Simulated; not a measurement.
**Gaps and forces of Ge(100) slab, H on both faces (90 atoms) up the ladder of functionals**

What does exact exchange change in Ge(100) slab, H on both faces (90 atoms)?

Main program and level: unnamed code; Kohn-Sham DFT, PBE, PAW (set soft_2), plane waves.

### 1. Set-up

The cell holds 90 atoms: 54 Ge and 36 H. Its edges and angles: a = 12.002 Å, b = 12.002 Å, c = 20.839 Å, α = 90.0°, β = 90.0°, γ = 90.0°. It derives from Ge (diamond-structure). Diamond-structure Ge (a = 5.658 Å), (100) slab of 6 atomic planes, 3 x 3 surface cells, H on the broken bonds of both faces, 12 Å of vacuum; displaced by a Gaussian of 0.02 Å. Regions: slab, 54 atoms (54 Ge); hydrogen, 36 atoms (36 H). Vacuum lies along c.

Limits known from the start: Only the Γ point is sampled, in a cell whose shortest periodic width is 12 Å.

### 2. Plane-wave single point

The first run fixes the reference, at a cutoff of 420 eV.

File input.yaml:

```yaml
crystal:
  lattice:
    - [12.00243, 0.0, 0.0]
    - [0.0, 12.00243, 0.0]
    - [0.0, 0.0, 20.83919]
  atoms:
    - { symbol: Ge, position: [0.16692, 0.16853, 0.32897] }
    - { symbol: Ge, position: [0.0018, 0.16986, 0.39782] }
    - { symbol: Ge, position: [0.00106, 0.33303, 0.46526] }
    - { symbol: Ge, position: [0.17074, 0.0, 0.53378] }
    - { symbol: Ge, position: [0.16501, 0.16653, 0.60166] }
    - { symbol: Ge, position: [0.00286, 0.16898, 0.67085] }
    - { symbol: Ge, position: [0.1714, 0.4996, 0.33075] }
    - { symbol: Ge, position: [0.99919, 0.49816, 0.39819] }
    - { symbol: Ge, position: [0.00132, 0.66469, 0.46559] }
    - { symbol: Ge, position: [0.16664, 0.33474, 0.53477] }
    - { symbol: Ge, position: [0.16759, 0.5008, 0.60167] }
    - { symbol: Ge, position: [0.00386, 0.50194, 0.66917] }
    - { symbol: Ge, position: [0.16852, 0.83264, 0.3295] }
    - { symbol: Ge, position: [0.00479, 0.83451, 0.39939] }
    - { symbol: Ge, position: [0.00215, 0.99991, 0.46578] }
    - { symbol: Ge, position: [0.16708, 0.66778, 0.53249] }
    - { symbol: Ge, position: [0.16954, 0.83328, 0.60114] }
    - { symbol: Ge, position: [0.00158, 0.83577, 0.67169] }
    - { symbol: Ge, position: [0.50154, 0.16848, 0.32892] }
    - { symbol: Ge, position: [0.33272, 0.16608, 0.39879] }
    - { symbol: Ge, position: [0.33418, 0.33399, 0.46601] }
    - { symbol: Ge, position: [0.50042, 0.00218, 0.53423] }
    - { symbol: Ge, position: [0.50066, 0.16642, 0.60117] }
    - { symbol: Ge, position: [0.33619, 0.16472, 0.66992] }
    - { symbol: Ge, position: [0.50133, 0.50261, 0.33127] }
    - { symbol: Ge, position: [0.33643, 0.49944, 0.3983] }
    - { symbol: Ge, position: [0.33681, 0.66895, 0.4651] }
    - { symbol: Ge, position: [0.49835, 0.33304, 0.53438] }
    - { symbol: Ge, position: [0.50392, 0.49799, 0.60094] }
    - { symbol: Ge, position: [0.33417, 0.49706, 0.66988] }
    - { symbol: Ge, position: [0.50115, 0.83368, 0.32988] }
    - { symbol: Ge, position: [0.33543, 0.83274, 0.39784] }
    - { symbol: Ge, position: [0.33452, 0.00015, 0.46703] }
    - { symbol: Ge, position: [0.50287, 0.66621, 0.53361] }
    - { symbol: Ge, position: [0.50274, 0.83183, 0.60135] }
    - { symbol: Ge, position: [0.33506, 0.83592, 0.67002] }
    - { symbol: Ge, position: [0.83336, 0.165, 0.33105] }
    - { symbol: Ge, position: [0.6698, 0.16708, 0.39894] }
    - { symbol: Ge, position: [0.66671, 0.33311, 0.46766] }
    - { symbol: Ge, position: [0.83464, 0.99903, 0.53403] }
    - { symbol: Ge, position: [0.83857, 0.16787, 0.60092] }
    - { symbol: Ge, position: [0.66713, 0.16593, 0.66937] }
    - { symbol: Ge, position: [0.83601, 0.49941, 0.329] }
    - { symbol: Ge, position: [0.66583, 0.50366, 0.398] }
    - { symbol: Ge, position: [0.6687, 0.66638, 0.46669] }
    - { symbol: Ge, position: [0.83643, 0.3327, 0.53486] }
    - { symbol: Ge, position: [0.83481, 0.49785, 0.60437] }
    - { symbol: Ge, position: [0.66984, 0.49737, 0.6689] }
    - { symbol: Ge, position: [0.83799, 0.83114, 0.33018] }
    - { symbol: Ge, position: [0.66962, 0.83129, 0.39701] }
    - { symbol: Ge, position: [0.67036, 0.00058, 0.4666] }
    - { symbol: Ge, position: [0.83486, 0.66971, 0.53443] }
    - { symbol: Ge, position: [0.83414, 0.83365, 0.60254] }
    - { symbol: Ge, position: [0.67105, 0.83095, 0.67039] }
    - { symbol: H, position: [0.16582, 0.06375, 0.28957] }
    - { symbol: H, position: [0.16773, 0.27105, 0.28963] }
    - { symbol: H, position: [0.00036, 0.06065, 0.71288] }
    - { symbol: H, position: [0.99972, 0.27346, 0.71175] }
    - { symbol: H, position: [0.17066, 0.60436, 0.29009] }
    - { symbol: H, position: [0.16881, 0.39541, 0.29062] }
    - { symbol: H, position: [0.00352, 0.39742, 0.71105] }
    - { symbol: H, position: [0.00049, 0.60197, 0.71243] }
    - { symbol: H, position: [0.16711, 0.93632, 0.28774] }
    - { symbol: H, position: [0.16828, 0.72671, 0.2876] }
    - { symbol: H, position: [0.00501, 0.72935, 0.71157] }
    - { symbol: H, position: [0.00038, 0.93513, 0.71125] }
    - { symbol: H, position: [0.50207, 0.06497, 0.28916] }
    - { symbol: H, position: [0.50395, 0.26788, 0.28993] }
    - { symbol: H, position: [0.33645, 0.06157, 0.71554] }
    - { symbol: H, position: [0.33402, 0.26877, 0.71096] }
    - { symbol: H, position: [0.50036, 0.39621, 0.29014] }
    - { symbol: H, position: [0.50131, 0.60386, 0.28792] }
    - { symbol: H, position: [0.33579, 0.39637, 0.71261] }
    - { symbol: H, position: [0.33937, 0.60307, 0.71163] }
    - { symbol: H, position: [0.50316, 0.72861, 0.28918] }
    - { symbol: H, position: [0.50252, 0.93622, 0.28893] }
    - { symbol: H, position: [0.33699, 0.73282, 0.71146] }
    - { symbol: H, position: [0.33516, 0.93791, 0.71362] }
    - { symbol: H, position: [0.83423, 0.06163, 0.28798] }
    - { symbol: H, position: [0.83522, 0.27177, 0.2874] }
    - { symbol: H, position: [0.67152, 0.06107, 0.71503] }
    - { symbol: H, position: [0.67183, 0.27092, 0.71307] }
    - { symbol: H, position: [0.83626, 0.60365, 0.28763] }
    - { symbol: H, position: [0.83413, 0.39785, 0.28624] }
    - { symbol: H, position: [0.67179, 0.39813, 0.71314] }
    - { symbol: H, position: [0.6681, 0.60498, 0.71162] }
    - { symbol: H, position: [0.836, 0.9414, 0.28698] }
    - { symbol: H, position: [0.83549, 0.73057, 0.28813] }
    - { symbol: H, position: [0.66789, 0.93782, 0.71163] }
    - { symbol: H, position: [0.66852, 0.7301, 0.71235] }
kpoints:
  mp_grid: { grid: [1, 1, 1] }
hamiltonian:
  xc: pbe
scf:
  occupations: { method: fixed }
output:
  forces: true
  populations: true
  dos:
    method: { smearing: { sigma: 0.08 } }
    de: 0.1
    projected:
      site_lists:
        Ge: [Ge]
        H: [H]
        slab: [0, 1, 2, 3, 4, 5, 6, 7, 8, 9, 10, 11, 12, 13, 14, 15, 16, 17, 18, 19, 20, 21, 22, 23, 24, 25, 26, 27, 28, 29, 30, 31, 32, 33, 34, 35, 36, 37, 38, 39, 40, 41, 42, 43, 44, 45, 46, 47, 48, 49, 50, 51, 52, 53]
        hydrogen: [54, 55, 56, 57, 58, 59, 60, 61, 62, 63, 64, 65, 66, 67, 68, 69, 70, 71, 72, 73, 74, 75, 76, 77, 78, 79, 80, 81, 82, 83, 84, 85, 86, 87, 88, 89]
  eigenvalues: true
  write_density: true
  write_potential: true
  volumetric_format: npy
```

The run is started by

```console
$ dft run input.yaml --threads 4 --pin off --max-ram 15872MiB --backend cpu --events-out ev --progress --plain --runs-dir out
```

Numbers of over 12 decimals in the logs are rounded to 6 here.

The program printed:

```text
Engine: dft, aarch64-unknown-linux-gnu
Pseudopotentials: kind: paw
Pseudopotential: Ge, paw, valence charge 14, recommended cutoff 420 eV (normal), Ge.paw
Pseudopotential: H, paw, valence charge 1, recommended cutoff 420 eV (normal), H.paw
Functional definition: PBE
  parameter kappa = 0.804
  parameter beta = 0.066725
  exchange = pbe_x(kappa = kappa, mu = beta*pi^2/3)
  correlation = pbe_c(beta = beta)
Crystal: 90 atoms, lattice volume = 3002.059 Å³
Basis set: ecut = 420 eV, 58645 PW (Γ), exchange–correlation on 162×162×288 points (8 copies of the dense FFT grid, shifted against one another)
Bands: 486, of which v1, the nominal top of the filled ones, is band 396 counted from 1 (395 counted from 0)
Symmetry: 1 space group operations
Space group: P1 (ITA 1), of the structure as read, at distance tolerance 1.4e-4 Å
k-points: 1
Non-local potential: Ge, projectors of the file, l = 0: 2, l = 1: 2, l = 2: 3, l = 3: 1
Non-local potential: H, projectors of the file, l = 0: 2, l = 1: 1
PAW form: soft (Blöchl's): semilocal exchange-correlation on the pseudo side does not see the compensation charge
PAW one-centre angular grid: Ge, 590 points (default); XC on 64 Gauss nodes
PAW one-centre angular grid: H, 110 points (default); XC on 64 Gauss nodes
Initial density: superposition of atomic densities (neutral atoms: chi_scale 0, normalization atom), corrected by the library's trained network
Initial wavefunctions: pseudopotential atomic-orbital guess
Functional: x = pbe(κ = 0.804, μ = 0.219515), c = pbe(β = 0.066725)
SCF iter   1: F=—  HF=-232481.318689 eV  |F-HF|=—  |Δ(HF+E_count)|=         —  Δρ=2.26e-3  dr2=1.83e-1  ethr=1.77e-3  ⟨swp⟩=5.0  Hψ=1498  notcnv=0  defer=81
preconditioner: auto → Resta (q_TF=auto, 2.185 Å⁻¹)  ε∞=1.8  [insulator: Δε(μ)=1.243 eV  Ē_g=21.876 eV  n_scr=542 (ndim 8)  ℏωp=19.1 eV  f_vac=0.509  ε∞_Penn≈1.8  vacuum switching on, ρ_ref=3.5e-2 e/Å³]
SCF iter   2: F=—  HF=-232481.295590 eV  |F-HF|=—  |Δ(HF+E_count)|=   2.31e-2  Δρ=1.25e-3  dr2=5.01e-2  ethr=2.30e-5  ⟨swp⟩=3.0  Hψ=957  notcnv=0  defer=88
SCF iter   3: F=—  HF=-232481.303715 eV  |F-HF|=—  |Δ(HF+E_count)|=   8.13e-3  Δρ=5.32e-4  dr2=4.09e-2  ethr=6.33e-6  ⟨swp⟩=4.0  Hψ=806  notcnv=0  defer=88
SCF iter   4: F=—  HF=-232481.300755 eV  |F-HF|=—  |Δ(HF+E_count)|=   2.96e-3  Δρ=2.14e-4  dr2=1.07e-2  ethr=5.16e-6  ⟨swp⟩=3.0  Hψ=489  notcnv=0  defer=88
SCF iter   5: F=—  HF=-232481.299256 eV  |F-HF|=—  |Δ(HF+E_count)|=   1.50e-3  Δρ=9.17e-5  dr2=9.82e-4  ethr=1.35e-6  ⟨swp⟩=2.0  Hψ=489  notcnv=0  defer=88
SCF iter   6: F=—  HF=-232481.299177 eV  |F-HF|=—  |Δ(HF+E_count)|=   7.96e-5  Δρ=4.44e-5  dr2=7.02e-5  ethr=1.24e-7  ⟨swp⟩=2.0  Hψ=566  notcnv=0  defer=81
SCF iter   7: F=—  HF=-232481.300322 eV  |F-HF|=—  |Δ(HF+E_count)|=   1.15e-3  Δρ=1.89e-5  dr2=1.16e-5  ethr=8.87e-9  ⟨swp⟩=2.0  Hψ=517  notcnv=0  defer=81
SCF iter   8: F=—  HF=-232481.300330 eV  |F-HF|=—  |Δ(HF+E_count)|=   8.17e-6  Δρ=7.47e-6  dr2=5.52e-6  ethr=1.46e-9  ⟨swp⟩=2.0  Hψ=531  notcnv=0  defer=81
SCF iter   9: F=—  HF=-232481.300331 eV  |F-HF|=—  |Δ(HF+E_count)|=   6.79e-7  Δρ=2.19e-6  dr2=1.68e-7  ethr=6.97e-10  ⟨swp⟩=2.0  Hψ=499  notcnv=0  defer=81
SCF iter  10: F=-232481.300331 eV  HF=-232481.300331 eV  |F-HF|=1.42e-8  |Δ(HF+E_count)|=   1.33e-7  Δρ=1.01e-6  dr2=3.83e-8  ethr=1.26e-11  ⟨swp⟩=18.0  Hψ=3719  notcnv=0
SCF 1 converged in 10 iterations: F = -232481.300331 eV  dr2 = 3.83e-8
  greatest PAW one-centre occupation: 0.998 electrons in one spin orbital (limit 2), on the Ge atom at site 18 (counted from 0), in its partial waves of l = 2
WARN: The output density's exchange-correlation potential varies sharply where the density is thin. Do not read a vacuum level from v_tot or v_xc, or from such a field of the output density. On a cell that repeats whose density bears no net charge and no dipole along the vacuum's axis use v_es (v_loc + v_h of the components); [...]
SCF converged after 10 iterations
Free energy (F): -232481.300331 eV
Harris-Foulkes:  -232481.300331 eV  (|F-HF|=1.42e-8)
Internal energy: -232481.300331 eV  (E = F + TS)
E sigma→0 (E₀):  -232481.300331 eV
Fermi energy:    0.845925 eV
--- Per-component energies (eV) ---
  E_band       = -13583.842633
  E_kinetic    = 6530.213964
  E_local      = -586929.793844  (includes V_loc(G=0)·N_el)
  E_nonlocal   = 22705.955953
  E_hartree    = 282511.384917
  E_xc         = -4400.887944
  E_vxc        = -3902.665614  (∫ρ·V_xc dr)
  E_paw        = -109140.118632  (= ΣΔE_a)
  E_vpaw       = -17010.293201  (= ΣTr[D̂ρ^β])
  E_aug_tail   = -0.027669  (compensation charges beyond the density's cutoff)
  E_ewald      = 156241.972924
  E_smearing   = -0.000000  (= −TS)
  E_closure    = 0.000000  (closes the sum)
  Σ components = -232481.300331   (vs F -232481.300331, Δ=0.00e0)
--- Forces (eV/Å), atoms counted from 1 ---
  atom   1  Ge     0.06087466    -0.43945048     1.31491434
  atom   2  Ge    -0.09914637    -0.53792127    -0.19718380
  atom   3  Ge    -0.00308605     0.14345635     0.32959953
  atom   4  Ge    -0.51785475     0.00452575     0.08780621
  atom   5  Ge     0.61691443    -0.00317934     0.24754110
  atom   6  Ge    -0.26696897    -0.75763940    -0.19394577
  atom   7  Ge    -0.41566675     0.12241095     0.88178589
  atom   8  Ge     0.48547607     0.13226690    -0.34277600
  atom   9  Ge    -0.19166720     0.21127186    -0.00005726
  atom  10  Ge     0.06979702    -0.13005184    -0.21399013
  atom  11  Ge     0.23899055     0.20867808     0.01565865
  atom  12  Ge    -0.25069524    -0.39534155    -0.38908303
  atom  13  Ge     0.07035669    -0.23739529     0.47203700
  atom  14  Ge    -0.20750391    -0.32124387    -0.37569721
[...]
atom  89  H      0.02570440    -0.34798662     0.02916759
  atom  90  H      0.02181039    -0.34303428     0.48409363
  max |Σ_I F_I| component: 4.51e-6 eV/Å
--- Band table (eV) ---
  k-point 0: bands = ["-23.4184", "-23.4135", "-23.4111", "-23.4088", [... 470 levels ...], "6.2472", "6.2685", "6.2891", "6.3093", "6.3177", "6.3230", "6.3495", "6.3570", "6.5535", "6.6657", "6.6849", "6.7913"]
--- Löwdin populations: 90 sites ---
  site symbol       q [e]
     0     Ge     13.8135
     1     Ge     14.0052
     2     Ge     13.9757
[...]
89      H      1.0362
  spilling = 0.002580 (of n_electrons = 792.000000)
```

Run time: 81 s. Hardware: 4 threads of Arm Neoverse V1, shared host; peak memory 3.8 GiB.

The program notes that the exchange-correlation potential is rough where the density is thin.

Read from the output:

```yaml
free_energy: -232481.3003 eV
free_energy_per_atom: -2583.1256 eV/atom
scf_cycles: 10
r_m_s_force_component: 0.4008 eV/Å
longest_force: 2.261 eV/Å
fermi_energy: 0.8459 eV
spacing_of_highest_filled_and_lowest_empty_level: 1.222 eV
potential_in_mid_vacuum_over_the_fermi_level: 4.455 eV
potential_4p5_a_over_the_upper_face: 4.463 eV
potential_4p5_a_under_the_lower_face: 4.449 eV
spilling_of_the_projection: 0.00258
```

The r.m.s. force component of 0.40 eV/Å sets the scale for the differences below.

### 3. Functional HSE06

HSE06 mixes in a quarter of exact exchange at short range, which counters self-interaction, at a higher cost.

This step: Kohn-Sham DFT, HSE06, PAW (set soft_2), plane waves.

Changes to input.yaml since step 2:

```diff
@@ -10,3 +10,3 @@
 hamiltonian:
-  xc: pbe
+  xc: hse06
 scf:
@@ -26,4 +26 @@
   eigenvalues: true
-  write_density: true
-  write_potential: true
-  volumetric_format: npy
```

The program printed:

```text
[...]
davidson cushion auto → on  (no smearing: the cushion is to keep the highest requested band from converging to the state above it; pin scf.eigensolver.cushion to override)
Crystal: 90 atoms, lattice volume = 3002.059 Å³
Basis set: ecut = 420 eV, 58645 PW (Γ), exchange–correlation on 162×162×288 points (8 copies of the dense FFT grid, shifted against one another)
Bands: 486, of which v1, the nominal top of the filled ones, is band 396 counted from 1 (395 counted from 0)
Symmetry: 1 space group operations
[...]
k-points: 1
[...]
SCF iter   1: F=—  HF=-232481.311582 eV  |F-HF|=—  |Δ(HF+E_count)|=         —  Δρ=2.22e-3  dr2=1.77e-1  ethr=1.77e-3  ⟨swp⟩=13.0  Hψ=2162  notcnv=0
[...]
SCF iter   6: F=—  HF=-232481.337087 eV  |F-HF|=—  |Δ(HF+E_count)|=   4.51e-4  Δρ=6.85e-5  dr2=1.76e-4  ethr=2.24e-8  ⟨swp⟩=6.0  Hψ=2363  notcnv=0
SCF iter   7: F=-232481.337165 eV  HF=-232481.337171 eV  |F-HF|=5.98e-6  |Δ(HF+E_count)|=   8.43e-5  Δρ=2.98e-5  dr2=5.37e-5  ethr=2.22e-8  ⟨swp⟩=8.0  Hψ=1380  notcnv=0
SCF 1 stopped early in 7 iterations: F = -232481.337165 eV  dr2 = 5.37e-5
[...]
Exchange kernel: α = 0.2500, screened, ω = 0.2079 Å⁻¹, Wigner–Seitz truncation, v(0) = 1000.4577 eV·Å³, q-mesh 1×1×1, nearest image of the exchange supercell L = 12.00 Å, pair-density grid 54×54×90, without the augmentation charges, whose exchange is taken in its separable form (sized by the pseudopotential files, [...]
Frozen-core exchange: fock
SCF iter   1: F=—  HF=-232530.842767 eV  |F-HF|=—  |Δ(HF+E_count)|=         —  Δρ=7.83e-3  dr2=6.14e-1  ethr=6.78e-8  ⟨swp⟩=16.0  Hψ=3028  notcnv=0
[...]
SCF iter   8: F=—  HF=-232530.569514 eV  |F-HF|=—  |Δ(HF+E_count)|=   3.98e-5  Δρ=1.91e-5  dr2=1.37e-4  ethr=5.69e-9  ⟨swp⟩=5.0  Hψ=1636  notcnv=0
SCF iter   9: F=-232530.569490 eV  HF=-232530.569492 eV  |F-HF|=2.27e-6  |Δ(HF+E_count)|=   2.21e-5  Δρ=1.06e-5  dr2=6.60e-6  ethr=5.69e-9  ⟨swp⟩=5.0  Hψ=1218  notcnv=0
SCF 2 stopped early in 9 iterations: F = -232530.569490 eV  dr2 = 6.60e-6
  Residual-converged pass: ⟨swp⟩=4.0  Hψ=1380  notcnv=0  max |occ|·‖R‖ = 6.6e-6 eV (tolerance 6.7e-6 eV)  dr2=6.62e-6  dr2_onsite=1.55e-7  max |Δocc| = 0.0e0
hybrid outer 1: dexx = +2.824e-1 eV, tail = 1.00e-3 eV
[...]
Frozen-core exchange: fock
SCF iter   1: F=—  HF=-232530.579606 eV  |F-HF|=—  |Δ(HF+E_count)|=         —  Δρ=4.75e-5  dr2=4.15e-5  ethr=6.32e-7  ⟨swp⟩=7.0  Hψ=1191  notcnv=0
[...]
SCF iter   5: F=-232530.579634 eV  HF=-232530.579634 eV  |F-HF|=9.51e-8  |Δ(HF+E_count)|=   3.96e-7  Δρ=1.26e-6  dr2=6.53e-8  ethr=1.54e-11  ⟨swp⟩=9.0  Hψ=1484  notcnv=0  defer=4
SCF 3 converged in 5 iterations: F = -232530.579634 eV  dr2 = 6.53e-8
[...]
hybrid outer 2: dexx = +2.156e-5 eV, tail = 4.53e-7 eV, Δε = 2.38e-3 eV (about 7.17e-5 eV left of the loop's levels), ΔF = 5.25e-3 eV/Å (tail 7.39e-4)
hybrid SCF converged: 2 outer / 14 inner (+7 warm-up), last move |dexx| = 2.16e-5 eV, tail = 4.53e-7 eV
Stability not checked: this state was not tested for a lower state beside it, because the functional holds exact exchange (a hybrid, or Hartree-Fock), whose exchange loop this test does not read (fock_operator; see scf.lower_state_search)
Free energy (F): -232530.579635 eV
Frozen-core exchange: fock
[...]
Internal energy: -232530.579635 eV  (E = F + TS)
E sigma→0 (E₀):  -232530.579635 eV
Fermi energy:    0.426967 eV
[...]
Σ components = -232530.579635   (vs F -232530.579635, Δ=0.00e0)
--- Forces (eV/Å), atoms counted from 1 ---
  atom   1  Ge     0.06186953    -0.44815374     1.32771849
  atom   2  Ge    -0.10494384    -0.56829443    -0.18423122
  atom   3  Ge    -0.00711090     0.15441318     0.35048446
  atom   4  Ge    -0.54876065     0.00590958     0.09071723
[...]
atom  90  H      0.03014453    -0.11686795     0.36987612
  max |Σ_I F_I| component: 1.19e-4 eV/Å
--- Band table (eV) ---
[...]
--- Löwdin populations: 90 sites ---
  site symbol       q [e]
     0     Ge     13.7854
     1     Ge     14.0083
     2     Ge     13.9739
[...]
89      H      1.0457
  spilling = 0.002738 (of n_electrons = 792.000000)
```

Run time: 19 min. Hardware: 4 threads; peak memory 9.7 GiB.

Forces differ from the reference by 96 meV/Å r.m.s., 24 % of their size; the gap by +0.82 eV. It took 19 min and 21 cycles; the reference's time can't be set against it, since the two runs asked for unlike analyses.

Read from the output:

| Property | Result |
| --- | --- |
| free energy | -232530.5796 eV |
| free energy per atom | -2583.6731 eV/atom |
| SCF cycles | 21 |
| r.m.s. force component | 0.4148 eV/Å |
| longest force | 2.294 eV/Å |
| Fermi energy | 0.427 eV |
| gap (highest filled to lowest empty level) | 2.041 eV |
| spilling of the projection | 0.002738 |

Length of the force by element:

```tsv
element	coordination	atoms	mean length of the force (eV/Å)	spread	least	most
Ge	all	54	0.653	0.404	0.172	2.29
H	all	36	0.545	0.330	0.190	1.40
```

Löwdin charges by element (they lack the spilled electrons, 0.024 e an atom on average):

```tsv
element	coordination	atoms	mean charge (e)	spread	least	most
Ge	all	54	0.0725	0.0926	-0.0131	0.215
H	all	36	-0.0485	0.0027	-0.0542	-0.0416
```

By region:

```tsv
region	atoms	mean length of the force (eV/Å)
slab	54	0.653
hydrogen	36	0.545
```

States in the cell by windows of 1 eV, zero at the Fermi level; the larger projections on atomic orbitals stand beside the total:

```tsv
from (eV)	to (eV)	total	slab	Ge p	Ge s	H s	hydrogen
-10	-9	14.0	11.3	3.2	8.2	2.5	2.5
-9	-8	10.2	8.5	3.1	5.5	1.6	1.6
-8	-7	16.0	13.9	6.5	7.4	2.0	2.0
-7	-6	15.9	13.3	7.2	6.0	2.5	2.5
-6	-5	22.0	12.3	9.2	3.0	9.4	9.4
-5	-4	11.8	9.2	6.9	2.3	2.4	2.4
-4	-3	23.5	21.7	21.1	0.6	1.6	1.6
-3	-2	39.0	32.0	31.5	0.5	6.8	6.8
-2	-1	36.0	33.2	32.4	0.7	2.6	2.6
-1	0	15.0	14.5	14.4	0.0	0.4	0.4
0	1	0.6	0.6	0.6	0.0	0.0	0.0
1	2	0.8	0.8	0.4	0.4	0.0	0.0
2	3	29.5	26.5	15.3	11.1	1.4	1.4
3	4	31.8	25.1	18.4	6.6	2.2	2.2
4	5	38.2	24.2	20.6	3.5	2.7	2.7
```

The curve was stored every 0.10 eV, coarse against its broadening of 0.08 eV, so these counts are rough.

With fixed occupations the program's Fermi level is the highest filled level; weight inside the gap is the broadening of levels at its edges.

Between -26 and -10 eV lie 48 more states.

The stored curve holds about 252 of the 792 electrons; the rest, give or take the few that broadening carries across the Fermi level, lie in deeper levels below its range.

The levels nearest the highest filled one (over half full), pooled over k-points and spins:

```tsv
level less the highest filled one (eV)	occupation
-0.505	2
-0.442	2
-0.322	2
-0.259	2
-0.131	2
0	2
2.04	0
2.21	0
2.33	0
2.35	0
2.42	0
2.44	0
```

(Part 1 of 2 ends here.)

[Logs are printed without paths, hosts, clocks, repeated set-up lines and the standing remarks that a program may print on its own settings, such as how far it seeks lower states.]

[Hosts, paths, dates, database ids (printed as entryN), source tags and the programs' standing remarks are cut or masked in the printed files.]
